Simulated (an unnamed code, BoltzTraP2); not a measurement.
# CsCuBr2 (invented, alpha-NaFeO2 type): band edges, effective masses and transport

Wanted: the gap, valleys, effective masses and constant-relaxation-time transport of CsCuBr2 (invented, alpha-NaFeO2 type).

Method: DFT PBE, scalar-relativistic, plane waves, PAW, in the unnamed code.

Report form: the programs' logs are mostly left out.

**1. Starting point**

Symmetry: R-3m, No. 166, trigonal system. The conventional cell has a = 4.497 Å, b = 4.497 Å, c = 22.032 Å, α = 90.00°, β = 90.00°, γ = 120.00°. Cs has 6 Br at 3.18 Å nearest. Nearest to Cu lie 6 Br at 3.18 Å. Nearest to Br lie 3 Cs at 3.18 Å and 3 Cu at 3.18 Å. Farther neighbours and most contacts between anions are not listed.

**2. A first look on a coarse mesh**

A coarse mesh with broad smearing shows cheaply whether there is a gap and how far the cell is from rest. The later settings follow from it.

input.yaml reads:

```yaml
crystal:
  lattice:
    - [2.2486, 1.29823, 7.343895]
    - [-2.2486, 1.29823, 7.343895]
    - [0.0, -2.596459, 7.343895]
  atoms:
    - { symbol: Cs, position: [1.0, 0.0, 0.0] }
    - { symbol: Cu, position: [0.5, 0.5, 0.5] }
    - { symbol: Br, position: [0.25, 0.25, 0.25] }
    - { symbol: Br, position: [0.75, 0.75, 0.75] }
kpoints:
  mp_grid: { grid: [6, 6, 6] }
hamiltonian:
  xc: pbe
scf:
  occupations: { method: gaussian, width: 0.1 }
output:
  forces: true
  stress: true
  eigenvalues: true
```

Started as:

```sh
> dft run input.yaml --threads 2 --pin off --max-ram 5120MiB --backend cpu --events-out ev --progress --plain --runs-dir out
```

Wall time 2.5 s (2 threads of Intel Xeon Platinum 8488C (Sapphire Rapids), shared host); peak memory 0.51 GiB; 4.7 s of CPU time.

Numbers from this step:

```
free energy                         : -17864.2043 eV
pressure                            : 3.026 GPa
energy per atom                     : -4466.0511 eV
volume per atom                     : 32.16 Å³
VBM k                               : 0, 0, -0.5
CBM k                               : 0, 0, 0
gap on the ground-state mesh        : 1.136 eV
direct gap on the ground-state mesh : 1.292 eV
```

Force by atom:

```
atom  x (eV/Å)  y (eV/Å)  z (eV/Å)  size
 Cs1      0.00      0.00      0.00  0.00
 Cu2      0.00      0.00      0.00  0.00
 Br3      0.00      0.00     -2.08  2.08
 Br4      0.00      0.00      2.08  2.08
```

The cell starts compressed (3.0 GPa), and the mesh shows a gap of 1.14 eV.

**3. Rough relaxation**

The start is far from rest, so a rough relaxation on the coarse mesh comes first.

input.yaml, as its differences from that of step 2:

```diff
@@ -20 +20,6 @@
   eigenvalues: true
+relax:
+  adjacent_minimum: "off"
+  f_tol: 0.05
+  max_steps: 80
+  cell: { stress_tol: 0.5 }
```

The job ended after 18 s (2 threads; peak memory 0.53 GiB).

Relaxation path:

```
step  energy less that of the first step (eV)  largest force component (eV/Å)  pressure (GPa)  volume (Å³)
   1                                   0.0000                          2.0768            3.03       128.63
   2                                  -0.6981                          1.3227            0.44       132.15
   3                                  -1.1075                          0.7087           -0.48       130.35
   4                                  -1.2744                          0.0821           -0.03       124.91
   5                                  -1.2823                          0.0324           -0.10       125.00
   6                                  -1.2894                          0.0156           -0.05       123.98
  7*                                  -1.2886                          0.0156           -0.05       123.98
```

Relaxation steps marked * repeat the geometry before them on a plane-wave basis chosen anew for their cell, so energy and pressure can jump there.

Forces are held to the 12 operations that the run works with; a distortion that breaks them can't arise in this run.

```
conventional cell, symmetrised  before   after  change
                         a (Å)   4.497   4.312  -4.1 %
                         b (Å)   4.497   4.312  -4.1 %
                         c (Å)  22.032  23.104  +4.9 %
              volume (Å³/atom)   32.16   31.00  -3.6 %
```

The atoms that moved most (Å, as changes of fractional coordinates times the final cell):

```
atom     dx     dy      dz  length
 Br3  0.000  0.000  -0.595   0.595
 Br4  0.000  0.000   0.595   0.595
```

This step gave:

```yaml
free_energy: -17865.4929 eV
pressure: -0.05326 GPa
energy_per_atom: -4466.3732 eV
volume_per_atom: 31.00 Å³
vbm_k: -0.5, -0.5, -0.5
gap_on_the_ground_state_mesh: 1.079 eV
direct_gap_on_the_ground_state_mesh: 1.126 eV
```

The relaxation ends with a largest force component of 0.016 eV/Å and a pressure of -0.05 GPa.

**4. Relaxation**

Gaps and masses hang on the geometry, which is therefore relaxed at this level first.

input.yaml reads:

```yaml
crystal:
  lattice:
    - [2.1557699712, 1.244634548, 7.701227295]
    - [-2.1557699712, 1.244634548, 7.701227295]
    - [0.0, -2.4892685716, 7.7012273798]
  atoms:
    - { symbol: Cs, position: [1.0, 0.0, 0.0] }
    - { symbol: Cu, position: [0.5, 0.5, 0.5] }
    - { symbol: Br, position: [0.2242637619, 0.2242637619, 0.2242637619] }
    - { symbol: Br, position: [0.7757362381, 0.7757362381, 0.7757362381] }
kpoints:
  mp_grid: { grid: [9, 9, 9] }
hamiltonian:
  xc: pbe
scf:
  occupations: { method: gaussian, width: 0.02 }
output:
  forces: true
  stress: true
  eigenvalues: true
  write_density: true
  write_potential: true
  elf: true
  volumetric_format: npy
relax:
  adjacent_minimum: "off"
  f_tol: 0.005
  max_steps: 80
  cell: { stress_tol: 0.05 }
```

Wall time 20 s (2 threads); peak memory 0.64 GiB.

Relaxation path:

```
step  energy less that of the first step (eV)  largest force component (eV/Å)  pressure (GPa)  volume (Å³)
   1                                   0.0000                          0.0156           -0.05       123.98
   2                                  -0.0002                          0.0013           -0.01       123.78
  3*                                  -0.0002                          0.0014           -0.01       123.78
```

Relaxation steps marked * repeat the geometry before them on a plane-wave basis chosen anew for their cell, so energy and pressure can jump there.

Forces are held to the 12 operations that the run works with; a distortion that breaks them can't arise in this run.

```
conventional cell, symmetrised  before   after  change
                         a (Å)   4.312   4.312  +0.0 %
                         b (Å)   4.312   4.312  +0.0 %
                         c (Å)  23.104  23.063  -0.2 %
              volume (Å³/atom)   31.00   30.95  -0.2 %
```

Final coordinates:

```cif
data_structure
_symmetry_space_group_name_H-M 'P 1'
_symmetry_Int_Tables_number 1
_cell_length_a 8.0806
_cell_length_b 8.0806
_cell_length_c 8.0806
_cell_angle_alpha 30.949
_cell_angle_beta 30.949
_cell_angle_gamma 30.949
_cell_volume 123.78
loop_
_atom_site_label
_atom_site_type_symbol
_atom_site_fract_x
_atom_site_fract_y
_atom_site_fract_z
_atom_site_occupancy
Cs1 Cs 0.00000 0.00000 0.00000 1
Cu2 Cu 0.50000 0.50000 0.50000 1
Br3 Br 0.22441 0.22441 0.22441 1
Br4 Br 0.77559 0.77559 0.77559 1
```

Numbers from this step:

```
free energy                         : -17865.4932 eV
pressure                            : -0.01153 GPa
energy per atom                     : -4466.3733 eV
volume per atom                     : 30.95 Å³
VBM k                               : 0.4444, 0.4444, 0.4444
gap on the ground-state mesh        : 1.090 eV
direct gap on the ground-state mesh : 1.137 eV
```

ELF in the ac plane of the conventional cell at fractional y = 0.000, with atoms of Cs and Cu and Br within 0.2 Å of it. It is the smooth field of the valence electrons, not physical close to the nuclei.

Ten even steps from '0' (0.00) to '9' (0.84), each cell a mean:
```
68985200037997
44211345421234
00024677753100
22111222211112
78863100125788
25997300158973
98742111113688
11013678752001
00013455542000
00011233321000
11124678753111
63211223211125
43111344321123
00124677753100
00001122211000
00014677653100
22112577642112
99863100024789
14997300158972
88752110113688
11011233321001
00024678753100
65421234311356
46996200148985
```
Columns run along a (4.3 Å), rows up along c (23.1 Å), edges of the conventional cell, whose origin can differ from the input's. Atoms in or near the plane, at fractional coordinates: Cs at (0.00, 0.00), Cu at (0.00, 0.50), Br at (0.00, 0.22), Br at (0.00, 0.78).

Electrostatic potential energy in the ac plane of the conventional cell at fractional y = 0.000, with atoms of Cs and Cu and Br within 0.2 Å of it. With pseudopotentials it is smooth inside the atoms' cores, unlike the true potential.

Values in eV, 24 rows by 14 columns, each cell a mean:
```
-17 -17 -14  -5   3   6   7   8   7   5   0 -10 -16 -17
  4   5   6   7   8   9   9   9   9   9   8   7   5   4
 10  10  10  10   9   8   7   7   8   9  10  10  10  10
 10  10  10  10   9   8   7   7   8   9  10  10  10  10
-22 -17  -4   6   9   9   8   8   9   9   8   3 -11 -20
-45 -43 -26   0   8   9  10  10  10   9   6  -9 -38 -45
 -1   2   6   8   8   8   8   8   8   8   8   7   5   0
  8   8   7   7   5   4   2   2   3   4   6   7   8   8
  8   8   7   7   6   4   3   3   4   5   6   7   8   8
  9   9   9   9   9   8   8   8   8   8   9   9   9   9
  6   7   8   9   9   8   7   7   8   9   9   9   8   7
-36 -30 -12   4   8   9   9   9   9   9   7  -2 -21 -34
-28 -22  -6   5   8   9   9   9   9   9   7   1 -14 -26
  8   9   9   9   9   8   7   7   8   9   9   9   9   8
  9   9   9   9   8   8   8   7   8   8   8   9   9   9
  8   8   7   6   5   4   2   2   3   4   6   7   7   8
  8   8   8   7   6   4   3   3   4   5   6   7   8   8
-10  -5   3   7   8   8   8   8   8   8   8   6   0  -9
-45 -45 -29   0   8   9  10  10  10   9   5 -11 -41 -45
-13  -8   2   7   9   9   8   8   8   9   8   6  -2 -11
 10  10  10  10   9   8   7   7   8   9  10  10  10  10
 10  10  10  10   9   8   8   7   8   9   9  10  10  10
  0   1   4   6   8   8   9   9   9   8   7   5   3   0
-17 -18 -17  -8   2   6   7   7   7   5  -1 -13 -18 -18
```
Columns run along a (4.3 Å; values clipped at the 3rd and 97th percentile), rows up along c (23.1 Å), edges of the conventional cell, whose origin can differ from the input's. Atoms in or near the plane, at fractional coordinates: Cs at (0.00, 0.00), Cu at (0.00, 0.50), Br at (0.00, 0.22), Br at (0.00, 0.78).

Valence density in the ac plane of the conventional cell at fractional y = 0.000, with atoms of Cs and Cu and Br within 0.2 Å of it. It is the smooth field of the valence electrons, not physical close to the nuclei.

Ten steps, logarithmic in the rise over the least value, from '0' (0 e/Å³) to '9' (25 e/Å³), each cell a mean:
```
23321000001233
10000000000001
00000111100000
00000011000000
33210000001223
23321000001232
22100000000112
00000111100000
00000011100000
00000000000000
00000111100000
97410000000259
86310000000247
00000111100000
00000000000000
00000111100000
00000011100000
22110000000122
23321000001332
22210000001122
00000011100000
00000111100000
11100000000011
23321000001332
```
Columns run along a (4.3 Å), rows up along c (23.1 Å), edges of the conventional cell, whose origin can differ from the input's. Atoms in or near the plane, at fractional coordinates: Cs at (0.00, 0.00), Cu at (0.00, 0.50), Br at (0.00, 0.22), Br at (0.00, 0.78).

**5. Tighter thresholds**

The runs that follow take small differences, which need a base closer to rest than an ordinary relaxation gives.

input.yaml reads:

```yaml
crystal:
  lattice:
    - [2.1559474327, 1.2447370052, 7.6875617235]
    - [-2.1559474327, 1.2447370052, 7.6875617235]
    - [0.0, -2.4894734867, 7.6875618083]
  atoms:
    - { symbol: Cs, position: [1.0, 0.0, 0.0] }
    - { symbol: Cu, position: [0.5, 0.5, 0.5] }
    - { symbol: Br, position: [0.2244139425, 0.2244139425, 0.2244139425] }
    - { symbol: Br, position: [0.7755860575, 0.7755860575, 0.7755860575] }
kpoints:
  mp_grid: { grid: [9, 9, 9] }
hamiltonian:
  xc: pbe
scf:
  occupations: { method: fixed }
output:
  forces: true
  stress: true
  eigenvalues: true
relax:
  adjacent_minimum: "off"
  f_tol: 0.001
  max_steps: 60
  cell: { stress_tol: 0.01 }
```

It took 27 s on 2 threads; peak memory 0.63 GiB.

Relaxation path:

```
step  energy less that of the first step (eV)  largest force component (eV/Å)  pressure (GPa)  volume (Å³)
   1                                   0.0000                          0.0014           -0.01       123.78
   2                                   0.0000                          0.0023            0.00       123.74
   3                                   0.0000                          0.0009            0.01       123.71
   4                                   0.0000                          0.0004            0.00       123.74
  5*                                   0.0000                          0.0005            0.00       123.74
```

Relaxation steps marked * repeat the geometry before them on a plane-wave basis chosen anew for their cell, so energy and pressure can jump there.

The run keeps the 12 symmetry operations that it works with, so distortions that break them were not tested.

```
conventional cell, symmetrised  before   after  change
                         a (Å)   4.312   4.315  +0.1 %
                         b (Å)   4.312   4.315  +0.1 %
                         c (Å)  23.063  23.027  -0.2 %
              volume (Å³/atom)   30.95   30.94  -0.0 %
```

Final coordinates:

```cif
data_structure
_symmetry_space_group_name_H-M 'P 1'
_symmetry_Int_Tables_number 1
_cell_length_a 8.0698
_cell_length_b 8.0698
_cell_length_c 8.0698
_cell_angle_alpha 31.010
_cell_angle_beta 31.010
_cell_angle_gamma 31.010
_cell_volume 123.74
loop_
_atom_site_label
_atom_site_type_symbol
_atom_site_fract_x
_atom_site_fract_y
_atom_site_fract_z
_atom_site_occupancy
Cs1 Cs 0.00000 0.00000 0.00000 1
Cu2 Cu 0.50000 0.50000 0.50000 1
Br3 Br 0.22439 0.22439 0.22439 1
Br4 Br 0.77561 0.77561 0.77561 1
```

This step gave:

| Quantity | Value |
| --- | --- |
| pressure | 0.004736 GPa |
| volume per atom | 30.94 Å³ |
| gap on the ground-state mesh | 1.093 eV |
| direct gap on the ground-state mesh | 1.140 eV |

The cell shrank by 0.0 % in volume.

**6. Bands over the whole zone**

A mesh of 18×18×18 points at fixed density shows where the extrema lie and feeds the interpolation.

input.yaml reads:

```yaml
crystal:
  lattice:
    - [2.1572609545, 1.2454953671, 7.675701001]
    - [-2.1572609545, 1.2454953671, 7.675701001]
    - [0.0, -2.4909902113, 7.6757010859]
  atoms:
    - { symbol: Cs, position: [1.0, 0.0, 0.0] }
    - { symbol: Cu, position: [0.5, 0.5, 0.5] }
    - { symbol: Br, position: [0.2243872453, 0.2243872453, 0.2243872453] }
    - { symbol: Br, position: [0.7756127547, 0.7756127547, 0.7756127547] }
kpoints:
  mp_grid: { grid: [9, 9, 9] }
  band_path:
    path:
      - [[0.0, 0.0, 0.0], [0.5, 0.5, 0.5], [0.81578012, 0.18421988, 0.5]]
      - [[0.5, -0.18421988, 0.18421988], [0.5, 0.0, 0.0], [0.0, 0.0, 0.0], [0.34210994, -0.34210994, 0.0]]
      - [[0.65789006, 0.0, 0.34210994], [0.5, 0.0, 0.5], [0.0, 0.0, 0.0]]
    npoints: 8
hamiltonian:
  xc: pbe
scf:
  occupations: { method: gaussian, width: 0.01 }
  n_extra_bands: 10
output:
  eigenvalues: true
  boltztrap: { nscf_kmesh: [18, 18, 18] }
checkpoint:
  read: start.run
  write: ck
  compress: false
  write_wavefunctions: false
  write_every: 100000
```

Elapsed: 29 s, on 2 threads; peak memory 1.2 GiB; 58 s of CPU time.

This step gave:

```
free energy : -17865.4933 eV
```

The electronic bands at the labelled points (eV, zero at the Fermi level of the run; v1 is the highest filled band, c1 the lowest empty one):

```
     point     v4     v3     v2     v1    c1    c2    c3    c4
         Γ  -1.30  -1.21  -0.59  -0.59  0.55  2.44  3.17  4.12
   halfway  -1.30  -1.21  -0.57  -0.57  0.96  2.25  3.00  4.17
         T  -1.29  -1.21  -0.55  -0.55  1.56  1.94  2.75  4.23
   halfway  -1.19  -1.17  -0.82  -0.65  2.15  2.78  3.11  4.01
        H2  -1.16  -1.14  -0.79  -0.74  2.75  3.44  3.74  4.76
jump to H0  -1.16  -1.14  -0.79  -0.74  2.75  3.44  3.74  4.76
   halfway  -1.18  -1.17  -0.77  -0.75  2.58  2.71  4.15  4.42
         L  -1.22  -1.19  -0.74  -0.59  2.07  2.47  3.45  5.15
   halfway  -1.19  -1.15  -0.82  -0.63  1.89  2.59  3.41  4.46
         Γ  -1.30  -1.21  -0.59  -0.59  0.55  2.44  3.17  4.12
   halfway  -1.18  -1.17  -0.80  -0.74  2.20  2.96  3.22  4.40
        S0  -1.15  -1.15  -0.80  -0.74  2.74  3.51  3.73  4.83
jump to S2  -1.15  -1.15  -0.80  -0.74  2.74  3.51  3.73  4.83
   halfway  -1.19  -1.18  -0.81  -0.67  2.38  2.48  4.14  4.75
         F  -1.23  -1.19  -0.83  -0.65  1.95  2.05  3.98  4.98
   halfway  -1.19  -1.15  -0.76  -0.61  2.08  2.70  3.07  4.24
         Γ  -1.30  -1.21  -0.59  -0.59  0.55  2.44  3.17  4.12
```

On this path the gap is indirect, 1.09 eV, with the valence top at T and the conduction bottom at Γ. The least direct gap is 1.14 eV.

**7. Curvature at the band edges**

The curvature is taken from levels at small steps around each extremum, in 13 directions and at two step lengths.

input.yaml, the sections that differ from step 6:

```yaml
kpoints:
  mp_grid: { grid: [9, 9, 9] }
output:
  eigenvalues: true
  eigenstates:
    kpoints:
      - [0.0, 0.0, 0.0]
      - [0.00274671, -0.00274671, 0.0]
      - [0.001585814, 0.001585814, -0.003171627]
      - [0.009773006, 0.009773006, 0.009773006]
      - [0.003063557, -0.000820877, -0.002242679]
      - [0.000820877, -0.003063557, 0.002242679]
      - [0.008852776, 0.004968342, 0.006910559]
      - [-0.004968342, -0.008852776, -0.006910559]
      [... 151 more points cut here ...]
# crystal, hamiltonian, scf, checkpoint: as in step 6
```

Wall time 12 s (2 threads); peak memory 0.62 GiB.

Numbers from this step:

| Quantity | Value |
| --- | --- |
| gap | 1.092 eV |
| least direct gap at the extrema | 1.14 eV |

Principal masses from central differences at 0.008 and 0.03 1/Å; none where several bands meet, where no mass tensor could be fitted or where the gap at the point is too small for a parabola. Band extrema:

```
      band  point    k1    k2    k3  valleys in the zone  degeneracy  E - E_VBM (eV)  direct gap there (eV)  m1 (m_e)  m2 (m_e)  m3 (m_e)  DOS mass of one valley (m_e)  conductivity mass (m_e)  non-parabolicity (1/eV)
conduction      Γ     0     0     0                    1           1           1.092                   1.14     0.282     0.282     0.327                         0.296                    0.296                        -
   valence      T  -0.5  -0.5  -0.5                    1           2               0                   2.11         -         -         -                             -                        -                        -
   valence      L     0     0  -0.5                    3           1         -0.0444                  2.656      1.04      3.38      12.8                          3.55                     2.24                        -
```

Cartesian directions of the cell. Directional masses, by row:

```
      band  point  branch from the edge  offset from the edge (eV)  m along 100 (m_e)  m along 010 (m_e)  m along 001 (m_e)  m along 110 (m_e)  m along 101 (m_e)  m along 011 (m_e)  m along 111 (m_e)
conduction      Γ                     1                          0              0.282              0.282              0.327              0.282              0.303              0.303              0.296
   valence      T                     1                          0               3.13               3.13               5.46               3.13               4.67                2.6               5.71
   valence      T                     2                          0              0.837              0.838               5.46              0.837               1.38               1.79               1.05
   valence      L                     1                          0               1.03               7.33                4.2               1.81               1.67                3.5               1.96
```

Band alignment, in eV, zero at the valence-band maximum:

```
              energy (eV)
conduction Γ         1.09
   valence T         0.00
   valence T         0.00
   valence L        -0.04
```

The refined gap is 1.092 eV, within a few meV of the value on the ground-state mesh. Spin–orbit coupling is left out, and with these heavy atoms it can move the edges and change the masses.

(Part 1 of 3 ends here.)

[Launcher and loader lines and one remark on files are left out of these logs.]

[Logs are printed without paths, hosts, clocks, repeated set-up lines and the standing remarks that a program may print on its own settings, such as how far it seeks lower states.]

[Hosts, paths, dates, database ids (printed as entryN), source tags and the programs' standing remarks are cut or masked in the printed files.]
